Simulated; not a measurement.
## 2H-MoOS monolayer in a perpendicular field

Aim: how the 2H-MoOS monolayer screens a field along its normal, and what the field does to its bands. A positive field points along +c.

Calculated with an electronic-structure code; plane-wave DFT, PBE-D3(BJ), built-in PAW (set soft_1); PAW set soft_1.

## 1. The starting structure

The cell holds 3 atoms: 1 S, 1 Mo and 1 O. Its edges and angles: a = 3.004 Å, b = 3.004 Å, c = 36.762 Å, α = 90.0°, β = 90.0°, γ = 120.0°. Vacuum lies along c.

## 2. Relaxation

The starting cell is a guess, so the in-plane lattice and the atoms are relaxed first, with the slab cut off from its images along the normal.

input.yaml reads:

```yaml
crystal:
  lattice:
    - [3.003852, 0.0, 0.0]
    - [-1.501926, 2.6014121412, 0.0]
    - [0.0, 0.0, 36.7618158932]
  atoms:
    - { symbol: S, position: [0.3333333333, 0.6666666667, 0.4610762441] }
    - { symbol: Mo, position: [0.0, 0.0, 0.5083815921] }
    - { symbol: O, position: [0.3333333333, 0.6666666667, 0.5389237559] }
  periodic: [true, true, false]
kpoints:
  mp_grid: { grid: [12, 12, 1] }
hamiltonian:
  xc: pbe
  dispersion: d3bj
  pseudopotentials: { kind: paw, paw: { folder: soft_1 } }
scf:
  occupations: { method: fermi_dirac, width: 0.05 }
  convergence: { dr2_threshold: 1.0e-09 }
relax:
  f_tol: 0.004
  max_steps: 90
  cell: {}
output:
  write_potential: true
  write_density: true
  volumetric_format: npy
```

Run with:

```
> dft run input.yaml --threads 2 --pin off --max-ram 3072MiB --backend cpu --events-out ev --progress --plain --runs-dir out
```

Numbers of over 12 decimals in the logs are rounded to 6 here.

Log:

```text
Warning: relax.cell: scf.convergence.dr2_threshold = 1e-9 eV is looser than the 1.81349631353e-10 eV advised for a relaxation that steers and ends on the stress (1e-10 eV for each atom of the cell: 3, times the square of relax.cell.stress_2d_tol = 0.05 N/m over 12.9 Å (the atoms' height at the walk's start and 5 Å past either face), 3.887e-2 GPa, over a crystal's default 0.05). What an SCF threshold leaves in a stress goes as its square root, and in the free energy as the threshold itself, and one threshold admits the most on a small cell: [figures from the program's tests cut] Set scf.convergence.dr2_threshold to 1.81349631353e-10 eV or tighter. [rest of the remark cut]
Engine: dft, x86_64-unknown-linux-gnu
Pseudopotentials: kind: paw
Pseudopotential: S, paw, valence charge 6, recommended cutoff 420 eV (normal), soft_1/S.paw
Pseudopotential: Mo, paw, valence charge 14, recommended cutoff 420 eV (normal), soft_1/Mo.paw
Pseudopotential: O, paw, valence charge 6, recommended cutoff 420 eV (normal), soft_1/O.paw
Functional definition: PBE
  parameter kappa = 0.804
  parameter beta = 0.066725
  exchange = pbe_x(kappa = kappa, mu = beta*pi^2/3)
  correlation = pbe_c(beta = beta)
Crystal: 3 atoms, lattice volume = 287.266 Å³
Basis set: ecut = 420 eV, 5439 PW (Γ), exchange–correlation on 48×48×500 points (8 copies of the dense FFT grid, shifted against one another)
Bands: 17, of which v1, the nominal top of the filled ones, is band 13 counted from 1 (12 counted from 0)
Symmetry: 6 space group operations
Space group: P3m1 (ITA 156), of the structure as read, at distance tolerance 6.6e-5 Å
k-points: 19 of 144 (time reversal used)
Non-local potential: S, projectors of the file, l = 0: 2, l = 1: 2, l = 2: 1
Non-local potential: Mo, projectors of the file, l = 0: 3, l = 1: 2, l = 2: 2, l = 3: 1
Non-local potential: O, projectors of the file, l = 0: 2, l = 1: 2, l = 2: 1
PAW form: soft (Blöchl's): semilocal exchange-correlation on the pseudo side does not see the compensation charge
PAW one-centre angular grid: S, 110 points (default); XC on 64 Gauss nodes
PAW one-centre angular grid: Mo, 590 points (default); XC on 64 Gauss nodes
PAW one-centre angular grid: O, 110 points (default); XC on 64 Gauss nodes
Initial density: superposition of atomic densities (neutral atoms: chi_scale 0, normalization atom)
Initial wavefunctions: pseudopotential atomic-orbital guess
Functional: x = pbe(κ = 0.804, μ = 0.219515), c = pbe(β = 0.066725)
SCF iter   1: F=—  HF=-6430.919935 eV  |F-HF|=—  |Δ(HF+E_count)|=         —  Δρ=6.31e-2  dr2=1.46e1  ethr=3.10e-3  ⟨swp⟩=18.1  Hψ=3532  notcnv=0
preconditioner: auto → Resta (q_TF=auto, 1.828 Å⁻¹)  ε∞=1.9  [insulator: Δε(μ)=1.856 eV  Ē_g=9.094 eV  σ=0.050 eV  W_gap=1.00  n_scr=20 (ndim 8)  ℏωp=8.8 eV  f_vac=0.816  D(μ)=0.00/eV (n_scr^D=0)  ε∞_Penn≈1.9  vacuum switching on, ρ_ref=6.0e-3 e/Å³]
SCF iter   2: F=—  HF=-6430.254668 eV  |F-HF|=—  |Δ(HF+E_count)|=   6.65e-1  Δρ=7.30e-2  dr2=2.15e1  ethr=3.10e-3  ⟨swp⟩=6.2  Hψ=1423  notcnv=0
preconditioner: auto → LDOS  [metal: Δε(μ)=0.186 eV  Ē_g=8.277 eV  σ=0.050 eV  W_gap=0.49  n_scr=20 (ndim 8)  ℏωp=9.3 eV  f_vac=0.820  D(μ)=1.22/eV (n_scr^D=10)  β→1.0]
SCF iter   3: F=—  HF=-6427.644758 eV  |F-HF|=—  |Δ(HF+E_count)|=    2.61e0  Δρ=9.58e-3  dr2=3.27e-1  ethr=3.10e-3  ⟨swp⟩=5.7  Hψ=1255  notcnv=0
SCF iter   4: F=—  HF=-6427.669842 eV  |F-HF|=—  |Δ(HF+E_count)|=   2.51e-2  Δρ=7.66e-3  dr2=1.01e0  ethr=1.26e-3  ⟨swp⟩=4.8  Hψ=940  notcnv=0  recentre
SCF iter   5: F=—  HF=-6427.598442 eV  |F-HF|=—  |Δ(HF+E_count)|=   7.14e-2  Δρ=3.97e-3  dr2=1.76e-1  ethr=1.26e-3  ⟨swp⟩=3.7  Hψ=616  notcnv=0
SCF iter   6: F=—  HF=-6427.586947 eV  |F-HF|=—  |Δ(HF+E_count)|=   1.15e-2  Δρ=1.47e-3  dr2=1.24e-2  ethr=6.78e-4  ⟨swp⟩=2.6  Hψ=591  notcnv=0
SCF iter   7: F=—  HF=-6427.585906 eV  |F-HF|=—  |Δ(HF+E_count)|=   1.04e-3  Δρ=4.25e-4  dr2=7.10e-4  ethr=4.77e-5  ⟨swp⟩=3.7  Hψ=753  notcnv=0
SCF iter   8: F=—  HF=-6427.586000 eV  |F-HF|=—  |Δ(HF+E_count)|=   9.46e-5  Δρ=2.82e-4  dr2=4.03e-4  ethr=2.73e-6  ⟨swp⟩=3.2  Hψ=675  notcnv=0
SCF iter   9: F=—  HF=-6427.585937 eV  |F-HF|=—  |Δ(HF+E_count)|=   6.28e-5  Δρ=5.81e-5  dr2=5.20e-6  ethr=1.55e-6  ⟨swp⟩=3.5  Hψ=589  notcnv=0
SCF iter  10: F=—  HF=-6427.585946 eV  |F-HF|=—  |Δ(HF+E_count)|=   8.93e-6  Δρ=1.43e-5  dr2=5.33e-7  ethr=2.00e-8  ⟨swp⟩=3.8  Hψ=816  notcnv=0
SCF iter  11: F=—  HF=-6427.585916 eV  |F-HF|=—  |Δ(HF+E_count)|=   3.06e-5  Δρ=3.88e-6  dr2=1.89e-8  ethr=2.05e-9  ⟨swp⟩=3.7  Hψ=725  notcnv=0
SCF iter  12: F=—  HF=-6427.585916 eV  |F-HF|=—  |Δ(HF+E_count)|=   1.36e-8  Δρ=1.06e-6  dr2=6.40e-9  ethr=7.26e-11  ⟨swp⟩=4.1  Hψ=819  notcnv=0
SCF iter  13: F=-6427.585916 eV  HF=-6427.585916 eV  |F-HF|=3.77e-10  |Δ(HF+E_count)|=  4.87e-10  Δρ=2.61e-7  dr2=4.74e-10  ethr=3.85e-12  ⟨swp⟩=12.3  Hψ=3206  notcnv=0
SCF 1 converged in 13 iterations: F = -6427.585916 eV  dr2 = 4.74e-10
  greatest PAW one-centre occupation: 0.999 electrons in one spin orbital (limit 2), on the Mo atom at site 1 (counted from 0), in its partial waves of l = 0
relax step   1: F+E_penalty+E_count = -6427.58591569 eV  Δ(F+E_penalty+E_count) = +0.000e0 eV  max|allowed force component| = 2.087e0 eV/Å  Δτ_max = 0.0000 Å  P = -3.086 N/m  Ω = 287.266 Å³  fix = [c, alpha, beta]  reactions: c -0.000 N/m  (13 SCF iters, accepted)
Crystal: 3 atoms, lattice volume = 283.950 Å³
Basis set: ecut = 420 eV, 5391 PW (Γ), exchange–correlation on 48×48×500 points (8 copies of the dense FFT grid, shifted against one another)
Initial density: handed on by an earlier stage of this run
Initial wavefunctions: those handed on with the density
iter 1 solved again at ethr=9.03e-5 eV; its pass at ethr=3.10e-3 eV (dr2=2.35e-2 eV) is discarded
SCF iter   1: F=—  HF=-6427.699226 eV  |F-HF|=—  |Δ(HF+E_count)|=         —  Δρ=3.52e-3  dr2=2.82e-2  ethr=9.03e-5  ⟨swp⟩=3.8  Hψ=3760  notcnv=0
eigensolver tolerance schedule calibrated: the retry pair's looser diagonalisation under-reported the residual by θ = 0.17 (0.11/decade); ethr = c·dr2/N_el runs at the constant in force after the calibration composes with the one it found (an armed cap, an earlier calibration), c = 8.5e-2
preconditioner: auto → Resta (q_TF=auto, 1.832 Å⁻¹)  ε∞=2.0  [insulator: Δε(μ)=1.092 eV  Ē_g=9.394 eV  σ=0.050 eV  W_gap=1.00  n_scr=20 (ndim 8)  ℏωp=9.3 eV  f_vac=0.829  D(μ)=0.00/eV (n_scr^D=0)  ε∞_Penn≈2.0  vacuum switching on, ρ_ref=6.4e-3 e/Å³]
SCF iter   2: F=—  HF=-6427.697561 eV  |F-HF|=—  |Δ(HF+E_count)|=   1.67e-3  Δρ=2.10e-3  dr2=2.87e-2  ethr=9.03e-5  ⟨swp⟩=4.0  Hψ=655  notcnv=0
[...]
SCF iter   2: F=—  HF=-6427.708776 eV  |F-HF|=—  |Δ(HF+E_count)|=   6.17e-4  Δρ=7.35e-4  dr2=9.65e-4  ethr=1.27e-5  ⟨swp⟩=2.8  Hψ=463  notcnv=0
SCF iter   3: F=—  HF=-6427.708819 eV  |F-HF|=—  |Δ(HF+E_count)|=   4.25e-5  Δρ=6.08e-4  dr2=1.34e-3  ethr=3.71e-6  ⟨swp⟩=3.1  Hψ=637  notcnv=0
SCF iter   4: F=—  HF=-6427.708639 eV  |F-HF|=—  |Δ(HF+E_count)|=   1.80e-4  Δρ=1.14e-4  dr2=8.22e-5  ethr=3.71e-6  ⟨swp⟩=2.8  Hψ=500  notcnv=0
SCF iter   5: F=—  HF=-6427.708645 eV  |F-HF|=—  |Δ(HF+E_count)|=   5.90e-6  Δρ=8.64e-5  dr2=7.59e-5  ethr=3.16e-7  ⟨swp⟩=3.5  Hψ=656  notcnv=0
SCF iter   6: F=—  HF=-6427.708639 eV  |F-HF|=—  |Δ(HF+E_count)|=   5.24e-6  Δρ=3.10e-5  dr2=7.92e-6  ethr=2.92e-7  ⟨swp⟩=1.3  Hψ=341  notcnv=0
SCF iter   7: F=—  HF=-6427.708636 eV  |F-HF|=—  |Δ(HF+E_count)|=   3.46e-6  Δρ=8.34e-6  dr2=4.32e-7  ethr=3.05e-8  ⟨swp⟩=3.5  Hψ=657  notcnv=0
SCF iter   8: F=—  HF=-6427.708605 eV  |F-HF|=—  |Δ(HF+E_count)|=   3.09e-5  Δρ=2.51e-6  dr2=1.49e-8  ethr=1.66e-9  ⟨swp⟩=3.8  Hψ=727  notcnv=0
SCF iter   9: F=-6427.708605 eV  HF=-6427.708605 eV  |F-HF|=1.16e-10  |Δ(HF+E_count)|=   1.61e-9  Δρ=4.91e-7  dr2=5.65e-10  ethr=3.85e-12  ⟨swp⟩=12.4  Hψ=3373  notcnv=0
SCF 3 converged in 9 iterations: F = -6427.708605 eV  dr2 = 5.65e-10
relax step   3: F+E_penalty+E_count = -6427.70860495 eV  Δ(F+E_penalty+E_count) = -1.353e-2 eV  max|allowed force component| = 1.451e-1 eV/Å  Δτ_max = 0.0342 Å  P = +0.080 N/m  Ω = 282.155 Å³  energy of the carried Pulay correction = +8.715e-4 eV  fix = [c, alpha, beta]  reactions: c +0.000 N/m  (9 SCF iters, accepted)
[...]
relax step   4: F+E_penalty+E_count = -6427.70941410 eV  Δ(F+E_penalty+E_count) = -8.091e-4 eV  max|allowed force component| = 5.144e-2 eV/Å  Δτ_max = 0.0076 Å  P = +0.090 N/m  Ω = 282.800 Å³  energy of the carried Pulay correction = +7.606e-4 eV  fix = [c, alpha, beta]  reactions: c +0.000 N/m  (10 SCF iters, accepted)
[...]
relax step   5: F+E_penalty+E_count = -6427.70944582 eV  Δ(F+E_penalty+E_count) = -3.172e-5 eV  max|allowed force component| = 2.609e-3 eV/Å  Δτ_max = 0.0009 Å  P = +0.010 N/m  Ω = 282.926 Å³  energy of the carried Pulay correction = +7.391e-4 eV  fix = [c, alpha, beta]  reactions: c +0.000 N/m  (7 SCF iters, accepted)
Basis set: ecut = 420 eV, 5391 PW (Γ), exchange–correlation on 40×40×500 points (8 copies of the dense FFT grid, shifted against one another)
Initial wavefunctions: pseudopotential atomic-orbital guess (no wavefunctions were taken with the density)
iter 1 solved again at ethr=7.58e-7 eV; its pass at ethr=3.10e-3 eV (dr2=1.97e-4 eV) is discarded
SCF iter   1: F=—  HF=-6427.708804 eV  |F-HF|=—  |Δ(HF+E_count)|=         —  Δρ=2.61e-5  dr2=2.95e-7  ethr=7.58e-7  ⟨swp⟩=6.4  Hψ=5409  notcnv=0
eigensolver tolerance schedule: the retry pair's looser diagonalisation over-reported the residual by 666.66 of it (diagonalisation noise at 0.19 of the residual, at the tolerance the schedule requests for it); recorded, not acted on — ethr = c·dr2/N_el stays at c = 1.0e-1
SCF iter   2: F=—  HF=-6427.708782 eV  |F-HF|=—  |Δ(HF+E_count)|=   2.13e-5  Δρ=1.28e-5  dr2=2.04e-7  ethr=1.14e-9  ⟨swp⟩=4.7  Hψ=1015  notcnv=0
SCF iter   3: F=—  HF=-6427.708783 eV  |F-HF|=—  |Δ(HF+E_count)|=   1.19e-7  Δρ=9.84e-6  dr2=4.85e-7  ethr=7.84e-10  ⟨swp⟩=3.2  Hψ=563  notcnv=0  recentre
SCF iter   4: F=—  HF=-6427.708782 eV  |F-HF|=—  |Δ(HF+E_count)|=   2.06e-8  Δρ=2.76e-6  dr2=5.65e-8  ethr=7.84e-10  ⟨swp⟩=3.1  Hψ=551  notcnv=0
SCF iter   5: F=—  HF=-6427.708782 eV  |F-HF|=—  |Δ(HF+E_count)|=  3.57e-10  Δρ=1.16e-6  dr2=4.25e-9  ethr=2.17e-10  ⟨swp⟩=2.4  Hψ=470  notcnv=0
SCF iter   6: F=-6427.708782 eV  HF=-6427.708782 eV  |F-HF|=5.46e-12  |Δ(HF+E_count)|=  1.82e-11  Δρ=4.89e-7  dr2=3.64e-10  ethr=3.85e-12  ⟨swp⟩=14.7  Hψ=3471  notcnv=0
SCF 6 converged in 6 iterations: F = -6427.708782 eV  dr2 = 3.64e-10
relax step   6: F+E_penalty+E_count = -6427.70878249 eV  Δ(F+E_penalty+E_count) = +6.633e-4 eV  max|allowed force component| = 2.413e-3 eV/Å  Δτ_max = 0.0000 Å  P = -0.007 N/m  Ω = 282.926 Å³  fix = [c, alpha, beta]  reactions: c -0.000 N/m  stress off target by 6.97e-3 N/m on what of the cell is left free  SCF on the basis re-selected at this cell (its energy is not comparable with the rows above)  (6 SCF iters)
basis re-selected at this cell: Δ(F+E_penalty+E_count) = +6.633e-4 eV, ΔP = -0.017 N/m vs the last step (what re-selecting the basis moved, of the pressure what is left beyond the Pulay correction that the steps carried, after the strain that the cell walked since its last selection, with what the two solves' SCF thresholds leave and, on support functions, any second-order correction that the steps lacked; it is no measure of the basis error at this ecutwfc). The dense FFT grid was sized anew with the basis: this SCF ran on 20×20×250 points, the steps before it on 24×24×250, so part of this shift can come from that change (see relax.cell in the input reference). [rest of the remark cut]
WARN: The output density's exchange-correlation potential varies sharply where the density is thin. Do not read a vacuum level from v_tot or v_xc, or from such a field of the output density. On a cell that repeats whose density bears no net charge and no dipole along the vacuum's axis use v_es (v_loc + v_h of the components); under efield.dipole_correction with no amplitude use v_es + v_field, which holds any externa [...]
SCF converged after 6 iterations
Free energy (F): -6427.708782 eV
Harris-Foulkes:  -6427.708782 eV  (|F-HF|=5.46e-12)
Internal energy: -6427.708782 eV  (E = F + TS)
E sigma→0 (E₀):  -6427.708782 eV
Entropy (-TS):   -0.000000 eV (-0.000 meV/atom)
Fermi energy:    -5.244737 eV
--- Per-component energies (eV) ---
  E_band       = -610.622623
  E_kinetic    = 696.018873
  E_local      = -64695.971523  (includes V_loc(G=0)·N_el)
  E_nonlocal   = 233.683012
  E_hartree    = 31880.194473
  E_xc         = -336.913754
  E_vxc        = -394.042332  (∫ρ·V_xc dr)
  E_paw        = -3981.692777  (= ΣΔE_a)
  E_vpaw       = -210.700844  (= ΣTr[D̂ρ^β])
  E_aug_tail   = 0.000825  (compensation charges beyond the density's cutoff)
  E_ewald      = 29777.692698
  E_disp       = -0.720610  (pairwise vdW)
  E_smearing   = -0.000000  (= −TS)
  E_closure    = -0.000000  (closes the sum)
  Σ components = -6427.708782   (vs F -6427.708782, Δ=0.00e0)
--- Forces (eV/Å), atoms counted from 1 ---
  atom   1  S      0.00000000    -0.00000000     0.00070139
  atom   2  Mo    -0.00000000    -0.00000000    -0.00241389
  atom   3  O      0.00000000    -0.00000000     0.00170990
  max |Σ_I F_I| component: 2.61e-6 eV/Å
--- 2D stress c σ (N/m, compression-positive) ---
       -0.006967       0.000000      -0.000000
        0.000000      -0.006967       0.000000
       -0.000000       0.000000      -0.000000
  P = ½ c Tr σ = -0.0070 N/m
--- Band table (eV; the first three rows and the last of 19) ---
  k-point 0: bands = [... 9 lower, -9.0991, -7.9682, -7.9682, -5.8341, -3.7198, -3.7198, -3.0999, -3.0999]
  k-point 1: bands = [... 9 lower, -9.1274, -8.1210, -8.0735, -5.9556, -3.7757, -3.6771, -3.3386, -3.0393]
  k-point 2: bands = [... 9 lower, -9.4560, -8.3480, -8.2623, -6.3704, -3.9821, -3.7227, -3.4452, -2.7385]
  k-point 18: bands = [... 9 lower, -10.5661, -9.6193, -8.8630, -6.8309, -4.6365, -3.0115, -2.4390, -1.7219]
  the weakly bound empty levels are not read free of the cell's end (no_gap_told)
--- Relaxed structure (5 steps of the walk, 5 accepted, 1 SCFs on fresh bases) ---
  F+E_penalty+E_count = -6427.70878249 eV   max|allowed force component| = 2.413e-3 eV/Å   (the final SCF, on the basis selected at the relaxed cell)
  cell:  # Å, volume = 282.9259 Å³
    - [2.981073, 0.0, 0]
    - [-1.490536, 2.581685, 0]
    - [0, 0, 36.7618158932]
  atoms:
    - { symbol: S, position: [0.333333, 0.666667, 0.462760] }
    - { symbol: Mo, position: [-1.9657714439438985e-18, -3.700743415524894e-17, 0.507129] }
    - { symbol: O, position: [0.333333, 0.666667, 0.538493] }
```

Elapsed: 26 s, on 2 threads of Intel Xeon Platinum 8488C (Sapphire Rapids), shared host; peak memory 0.58 GiB.

Relaxation path:

```csv
step,energy less that of the first step (eV),largest force component (eV/Å),volume (Å³)
1,0.0000,2.0870,287.27
2,-0.1092,0.7625,283.95
3,-0.1227,0.1451,282.16
4,-0.1235,0.0514,282.80
5,-0.1235,0.0026,282.93
6*,-0.1229,0.0024,282.93
```

Relaxation steps marked * repeat the geometry before them on a plane-wave basis chosen anew for their cell, so energy and pressure can jump there.

Forces are held to the 6 operations that the run works with; a distortion that breaks them can't arise in this run.

```csv
cell as run,before,after,change
a (Å),3.004,2.981,-0.8 %
b (Å),3.004,2.981,-0.8 %
```

The atoms that moved most (Å, along periodic axes as changes of fractional coordinates times the final cell, across vacuum about the mean position):

```csv
atom,dx,dy,dz,length
S1,0.000,0.000,0.062,0.062
Mo2,0.000,0.000,-0.046,0.046
O3,0.000,0.000,-0.016,0.016
```

The relaxed structure:

```xyz
3
Lattice="2.9811 0.0000 0.0000 -1.4905 2.5817 0.0000 0.0000 0.0000 36.7618" Properties=species:S:1:pos:R:3
S     0.0000    1.7211   17.0119
Mo    0.0000    0.0000   18.6430
O     0.0000    1.7211   19.7960
```

The lattice constant a goes from 3.004 to 2.981 Å.

(Continued in part 2 of 2.)

[Logs are printed without paths, hosts, clocks, repeated set-up lines and the standing remarks that a program may print on its own settings, such as how far it seeks lower states.]

[Hosts, paths, dates, database ids (printed as entryN), source tags and the programs' standing remarks are cut or masked in the printed files.]

[Maps of the electrostatic potential energy from the program leave out the sawtooth potential of an applied field or a dipole correction, so their vacuum need not be flat; planar profiles and work functions include it.]
